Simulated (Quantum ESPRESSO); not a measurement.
# AlGa3P4 (ordered alloy, x = 0.75, cubic ordering, run in its primitive cell, cell built by hand): band edges, effective masses and transport, part 6 of 8

Aim: where do the bands of AlGa3P4 (ordered alloy, x = 0.75, cubic ordering, run in its primitive cell, cell built by hand) have their extrema, how heavy are electrons and holes, and what Seebeck coefficient follows?

Quantum ESPRESSO 7.5; DFT PBEsol, scalar-relativistic, plane waves, GBRV ultrasoft pseudopotentials.

So far, gap on the ground-state mesh (eV): step 2 (a first look on a coarse mesh) 1.53; step 3 (relaxing cell and atoms, occupations fixed, SCF threshold …) 1.51. The relaxed cell has a = 5.440 Å (conventional setting).

The structure was built from a prototype and need not be the compound's stable phase.

## Step 7: Locating the extrema

An extremum need not lie on a mesh point. Small steps around each candidate give slope and curvature, and a Newton step moves towards the true extremum.

Input file bands.in:

```
&CONTROL
  verbosity = 'high'
  calculation = 'bands'
  prefix      = 'x'
  outdir      = './tmp'
  pseudo_dir  = './pseudo'
/
&SYSTEM
  nbnd = 54
  ibrav       = 0
  nat         = 8
  ntyp        = 3
  ecutwfc     = 45.0
  ecutrho     = 270.0
  occupations = 'fixed'
/
&ELECTRONS
  diago_full_acc = .true.
  diago_thr_init = 1.0d-9
  conv_thr         = 1.0d-12
  mixing_beta      = 0.7
  electron_maxstep = 100
/
ATOMIC_SPECIES
 Ga     69.7230  Ga.upf
 Al     26.9815  Al.upf
 P      30.9738  P.upf
CELL_PARAMETERS angstrom
     5.440053927    0.000000000    0.000000000
     0.000000000    5.440053927    0.000000000
     0.000000000    0.000000000    5.440053927
ATOMIC_POSITIONS crystal
 Ga     0.000000000   0.000000000   0.500000000
 Ga     0.000000000   0.500000000   0.000000000
 Ga     0.500000000   0.000000000   0.000000000
 Al     0.500000000   0.500000000   0.500000000
 P      0.249873399   0.249873399   0.750126601
 P      0.249873399   0.750126601   0.249873399
 P      0.750126601   0.249873399   0.249873399
 P      0.750126601   0.750126601   0.750126601
K_POINTS crystal
 19
   0.000000000  0.000000000  0.100000000 1
   0.050000000  0.000000000  0.100000000 1
   0.000000000  0.050000000  0.100000000 1
   0.000000000  0.000000000  0.150000000 1
   0.035355339  0.035355339  0.100000000 1
   0.035355339 -0.035355339  0.100000000 1
   0.035355339  0.000000000  0.135355339 1
   0.035355339  0.000000000  0.064644661 1
   0.000000000  0.035355339  0.135355339 1
   0.000000000  0.035355339  0.064644661 1
  -0.050000000  0.000000000  0.100000000 1
   0.000000000 -0.050000000  0.100000000 1
   0.000000000  0.000000000  0.050000000 1
  -0.035355339 -0.035355339  0.100000000 1
  -0.035355339  0.035355339  0.100000000 1
  -0.035355339  0.000000000  0.064644661 1
  -0.035355339  0.000000000  0.135355339 1
   0.000000000 -0.035355339  0.064644661 1
   0.000000000 -0.035355339  0.135355339 1
```

Run with:

```console
OMP_NUM_THREADS=1 mpirun -n 4 pw.x -nk 4 -in bands.in > bands.out
```

The log of the run:

```text
[banner, memory and clock lines left out]
Program PWSCF v.7.5

     Atomic positions and unit cell read from directory:
     ./tmp/x.save/

     Message from routine setup:
     using ibrav=0 with symmetry is DISCOURAGED, use correct ibrav instead

     G-vector sticks info

     bravais-lattice index     =            0
     lattice parameter (alat)  =      10.2802  a.u.
     unit-cell volume          =    1086.4412 (a.u.)^3
     number of atoms/cell      =            8
     number of atomic types    =            3
     number of electrons       =        80.00
     number of Kohn-Sham states=           54
     kinetic-energy cutoff     =      45.0000  Ry
     charge density cutoff     =     270.0000  Ry
     Exchange-correlation= SLA  PW   PSX  PSC
                           (   1   4  10   8   0   0   0)

     celldm(1)=  10.280212  celldm(2)=   0.000000  celldm(3)=   0.000000
     celldm(4)=   0.000000  celldm(5)=   0.000000  celldm(6)=   0.000000

     crystal axes: (cart. coord. in units of alat)
               a(1) = (   1.000000   0.000000   0.000000 )
               a(2) = (   0.000000   1.000000   0.000000 )
               a(3) = (   0.000000   0.000000   1.000000 )

     reciprocal axes: (cart. coord. in units 2 pi/alat)
               b(1) = (  1.000000  0.000000  0.000000 )
               b(2) = (  0.000000  1.000000  0.000000 )
               b(3) = (  0.000000  0.000000  1.000000 )

     PseudoPot. # 1 for Ga read from file:
     ./pseudo/Ga.upf
     Pseudo is Ultrasoft + core correction, Zval = 19.0
     Using radial grid of  871 points,  6 beta functions with:
                l(1) =   0
                l(2) =   0
                l(3) =   1
                l(4) =   1
                l(5) =   2
                l(6) =   2
     Q(r) pseudized with  8 coefficients,  rinner =    1.250   1.250   1.250
                                                       1.250   1.250

     PseudoPot. # 2 for Al read from file:
     ./pseudo/Al.upf
     Pseudo is Ultrasoft + core correction, Zval =  3.0
     Using radial grid of  893 points,  3 beta functions with:
                l(1) =   0
                l(2) =   1
                l(3) =   2
     Q(r) pseudized with  8 coefficients,  rinner =    0.900   0.900   0.900
                                                       0.900   0.900

     PseudoPot. # 3 for P  read from file:
     ./pseudo/P.upf
     Pseudo is Ultrasoft + core correction, Zval =  5.0
     Using radial grid of  903 points,  6 beta functions with:
                l(1) =   0
                l(2) =   0
                l(3) =   1
                l(4) =   1
                l(5) =   2
                l(6) =   2
     Q(r) pseudized with  8 coefficients,  rinner =    1.300   1.300   1.300
                                                       1.300   1.300

     atomic species   valence    mass     pseudopotential
     Ga               19.00    69.72300     Ga( 1.00)
     Al                3.00    26.98150     Al( 1.00)
     P                 5.00    30.97380     P ( 1.00)

     24 Sym. Ops. (no inversion) found

   Cartesian axes

     site n.     atom                  positions (alat units)
         1        Ga     tau(   1) = (   0.0000000   0.0000000   0.5000000  )
         2        Ga     tau(   2) = (   0.0000000   0.5000000   0.0000000  )
         3        Ga     tau(   3) = (   0.5000000   0.0000000   0.0000000  )
         4        Al     tau(   4) = (   0.5000000   0.5000000   0.5000000  )
         5        P      tau(   5) = (   0.2498734   0.2498734   0.7501266  )
         6        P      tau(   6) = (   0.2498734   0.7501266   0.2498734  )
         7        P      tau(   7) = (   0.7501266   0.2498734   0.2498734  )
         8        P      tau(   8) = (   0.7501266   0.7501266   0.7501266  )

   Crystallographic axes

     site n.     atom                  positions (cryst. coord.)
         1        Ga     tau(   1) = (  0.0000000  0.0000000  0.5000000  )
         2        Ga     tau(   2) = (  0.0000000  0.5000000  0.0000000  )
         3        Ga     tau(   3) = (  0.5000000  0.0000000  0.0000000  )
         4        Al     tau(   4) = (  0.5000000  0.5000000  0.5000000  )
         5        P      tau(   5) = (  0.2498734  0.2498734  0.7501266  )
         6        P      tau(   6) = (  0.2498734  0.7501266  0.2498734  )
         7        P      tau(   7) = (  0.7501266  0.2498734  0.2498734  )
         8        P      tau(   8) = (  0.7501266  0.7501266  0.7501266  )

     number of k points=    19
                       cart. coord. in units 2pi/alat
        k(    1) = (   0.0000000   0.0000000   0.1000000), wk =   0.1052632
        k(    2) = (   0.0500000   0.0000000   0.1000000), wk =   0.1052632
        k(    3) = (   0.0000000   0.0500000   0.1000000), wk =   0.1052632
        k(    4) = (   0.0000000   0.0000000   0.1500000), wk =   0.1052632
        k(    5) = (   0.0353553   0.0353553   0.1000000), wk =   0.1052632
        k(    6) = (   0.0353553  -0.0353553   0.1000000), wk =   0.1052632
        [...]

                       cryst. coord.
        k(    1) = (   0.0000000   0.0000000   0.1000000), wk =   0.1052632
        k(    2) = (   0.0500000   0.0000000   0.1000000), wk =   0.1052632
        k(    3) = (   0.0000000   0.0500000   0.1000000), wk =   0.1052632
        k(    4) = (   0.0000000   0.0000000   0.1500000), wk =   0.1052632
        k(    5) = (   0.0353553   0.0353553   0.1000000), wk =   0.1052632
        k(    6) = (   0.0353553  -0.0353553   0.1000000), wk =   0.1052632
        [...]

     Dense  grid:    81217 G-vectors     FFT dimensions: (  54,  54,  54)

     Smooth grid:    44059 G-vectors     FFT dimensions: (  45,  45,  45)

     Dynamical RAM for                 wfc:       4.56 MB

     Dynamical RAM for     wfc (w. buffer):       4.56 MB

     Dynamical RAM for           str. fact:       3.72 MB

     Dynamical RAM for           local pot:       0.00 MB

     Dynamical RAM for          nlocal pot:      11.41 MB

     Dynamical RAM for                qrad:       3.96 MB

     Dynamical RAM for          rho,v,vnew:       7.32 MB

     Dynamical RAM for           G-vectors:       4.98 MB

     Dynamical RAM for          h,s,v(r/c):       0.53 MB

     Dynamical RAM for          <psi|beta>:       0.11 MB

     Dynamical RAM for                 psi:       9.13 MB

     Dynamical RAM for                hpsi:       9.13 MB

     Dynamical RAM for                spsi:       9.13 MB

     Dynamical RAM for      wfcinit/wfcrot:       9.19 MB

     Dynamical RAM for           addusdens:      59.79 MB

     The potential is recalculated from file :
     ./tmp/x.save/charge-density

     Starting wfcs are   56 randomized atomic wfcs

     Band Structure Calculation
     Davidson diagonalization with overlap

     Computing kpt #:     1  of     5 on this pool

     Computing kpt #:     2  of     5 on this pool

     Computing kpt #:     3  of     5 on this pool

     Computing kpt #:     4  of     5 on this pool
     c_bands:  1 eigenvalues not converged

     Computing kpt #:     5  of     5 on this pool

     ethr =  1.00E-09,  avg # of iterations = 92.1

     End of band structure calculation

          k = 0.0000 0.0000 0.1000 (  5530 PWs)   bands (ev):

   -86.7160 -86.7159 -86.7159 -86.7158 -86.7157 -86.7157 -86.7143 -86.7142
   -86.7142  -7.4412  -7.4411  -7.4411  -7.3377  -7.3351  -7.3351  -7.2934
    -7.2934  -7.2916  -7.2909  -7.2772  -7.2762  -7.2450  -7.2441  -7.2354
    -5.2465  -2.5599  -2.3917  -2.3917   0.3281   0.4553   1.2109   4.3298
     4.3664   4.3664   4.3766   4.5057   4.5057   6.7047   6.9206   6.9206
     8.5078   8.7497   8.7497   8.8601   8.8950   9.2180   9.8981  10.9096
    11.2060  11.2060  16.0548  16.1991  16.4894  17.1783

          k = 0.0500 0.0000 0.1000 (  5527 PWs)   bands (ev):

   -86.7159 -86.7159 -86.7159 -86.7158 -86.7157 -86.7157 -86.7143 -86.7142
   -86.7142  -7.4416  -7.4407  -7.4401  -7.3385  -7.3350  -7.3349  -7.2939
    -7.2935  -7.2920  -7.2906  -7.2769  -7.2760  -7.2450  -7.2442  -7.2356
    -5.2359  -2.5574  -2.4321  -2.3904   0.3561   0.4716   1.2258   4.2131
     4.3595   4.3813   4.4570   4.4865   4.4887   6.5636   6.8890   6.9805
     8.5601   8.7036   8.7436   8.9197   9.0062   9.2718   9.9345  10.9529
    11.1757  11.2574  16.0490  16.2428  16.4157  16.9500

          k = 0.0000 0.0500 0.1000 (  5527 PWs)   bands (ev):

   -86.7159 -86.7159 -86.7159 -86.7158 -86.7157 -86.7157 -86.7143 -86.7142
   -86.7142  -7.4416  -7.4407  -7.4401  -7.3385  -7.3350  -7.3349  -7.2939
    -7.2935  -7.2920  -7.2906  -7.2769  -7.2760  -7.2450  -7.2442  -7.2356
    -5.2359  -2.5574  -2.4321  -2.3904   0.3561   0.4716   1.2258   4.2131
[...]
11.1757  11.2574  16.0490  16.2428  16.4157  16.9500

          k = 0.0000 0.0000 0.1500 (  5530 PWs)   bands (ev):

[...]
4.2648   4.2683   4.2683   4.5553   4.5553   6.3803   6.7873   6.7873
     8.5169   8.9872   8.9872   9.0297   9.1510   9.4823  10.1394  10.7700
    11.4021  11.4021  15.6681  16.4283  16.4489  16.7702

     [... levels at further points cut ...]
          k = 0.0000-0.0354 0.1354 (  5541 PWs)   bands (ev):

   -86.7160 -86.7159 -86.7159 -86.7158 -86.7157 -86.7157 -86.7143 -86.7143
   -86.7143  -7.4407  -7.4399  -7.4393  -7.3401  -7.3349  -7.3348  -7.2953
    -7.2951  -7.2920  -7.2898  -7.2769  -7.2751  -7.2457  -7.2441  -7.2361
    -5.2060  -2.6762  -2.4054  -2.3851   0.3583   0.5600   1.2921   4.1603
     4.2751   4.3101   4.3960   4.5232   4.5302   6.4075   6.8142   6.8727
     8.5381   8.8544   8.9037   9.0147   9.1398   9.4249  10.0737  10.8365
    11.3233  11.3665  15.7890  16.3751  16.4388  16.7124

     XML data file, pseudopotentials, collected wavefunctions
```

Run time: 23 s. Hardware: 4 MPI ranks of Intel Xeon 6975P-C (Granite Rapids), shared host; peak memory 0.12 GiB; 90 s of CPU time.

## Step 8: Locating the extrema

Input file bands.in:

```
&CONTROL
  verbosity = 'high'
  calculation = 'bands'
  prefix      = 'x'
  outdir      = './tmp'
  pseudo_dir  = './pseudo'
/
&SYSTEM
  nbnd = 54
  ibrav       = 0
  nat         = 8
  ntyp        = 3
  ecutwfc     = 45.0
  ecutrho     = 270.0
  occupations = 'fixed'
/
&ELECTRONS
  diago_full_acc = .true.
  diago_thr_init = 1.0d-9
  conv_thr         = 1.0d-12
  mixing_beta      = 0.7
  electron_maxstep = 100
/
ATOMIC_SPECIES
 Ga     69.7230  Ga.upf
 Al     26.9815  Al.upf
 P      30.9738  P.upf
CELL_PARAMETERS angstrom
     5.440053927    0.000000000    0.000000000
     0.000000000    5.440053927    0.000000000
     0.000000000    0.000000000    5.440053927
ATOMIC_POSITIONS crystal
 Ga     0.000000000   0.000000000   0.500000000
 Ga     0.000000000   0.500000000   0.000000000
 Ga     0.500000000   0.000000000   0.000000000
 Al     0.500000000   0.500000000   0.500000000
 P      0.249873399   0.249873399   0.750126601
 P      0.249873399   0.750126601   0.249873399
 P      0.750126601   0.249873399   0.249873399
 P      0.750126601   0.750126601   0.750126601
K_POINTS crystal
 19
   0.000000000  0.000000000  0.107555183 1
   0.016666667  0.000000000  0.107555183 1
   0.000000000  0.016666667  0.107555183 1
   0.000000000  0.000000000  0.124221850 1
   0.011785113  0.011785113  0.107555183 1
   0.011785113 -0.011785113  0.107555183 1
   0.011785113  0.000000000  0.119340296 1
   0.011785113  0.000000000  0.095770070 1
   0.000000000  0.011785113  0.119340296 1
   0.000000000  0.011785113  0.095770070 1
  -0.016666667  0.000000000  0.107555183 1
   0.000000000 -0.016666667  0.107555183 1
   0.000000000  0.000000000  0.090888517 1
  -0.011785113 -0.011785113  0.107555183 1
  -0.011785113  0.011785113  0.107555183 1
  -0.011785113  0.000000000  0.095770070 1
  -0.011785113  0.000000000  0.119340296 1
   0.000000000 -0.011785113  0.095770070 1
   0.000000000 -0.011785113  0.119340296 1
```

The log of the run:

```text
[banner, memory and clock lines left out]
Program PWSCF v.7.5

     Atomic positions and unit cell read from directory:
     ./tmp/x.save/

     Message from routine setup:
     using ibrav=0 with symmetry is DISCOURAGED, use correct ibrav instead

     G-vector sticks info

     bravais-lattice index     =            0
     lattice parameter (alat)  =      10.2802  a.u.
     unit-cell volume          =    1086.4412 (a.u.)^3
     number of atoms/cell      =            8
     number of atomic types    =            3
     number of electrons       =        80.00
[...]
k = 0.0000 0.0167 0.1076 (  5532 PWs)   bands (ev):

[...]
11.2279  11.2373  16.0020  16.2342  16.4821  17.0725

          k = 0.0000 0.0000 0.1242 (  5530 PWs)   bands (ev):

[...]
11.2929  11.2929  15.8766  16.3042  16.4900  16.9660

     [... levels at further points cut ...]
          k = 0.0000-0.0118 0.1193 (  5538 PWs)   bands (ev):

[...]
4.3184   4.3327   4.3617   4.5207   4.5214   6.5766   6.8721   6.8798
     8.5109   8.8244   8.8311   8.9268   8.9932   9.3177   9.9847  10.8621
    11.2724  11.2772  15.9144  16.2838  16.4867  16.9845

     XML data file, pseudopotentials, collected wavefunctions
```

It took 23 s on 4 MPI ranks; peak memory 0.13 GiB.

[end of part 6 of 8]

[Launcher and loader lines and one remark on files are left out of these logs.]

[Logs are printed without paths, hosts, clocks, repeated set-up lines and the standing remarks that a program may print on its own settings, such as how far it seeks lower states.]

[Hosts, paths, dates, database ids (printed as entryN), source tags and the programs' standing remarks are cut or masked in the printed files.]
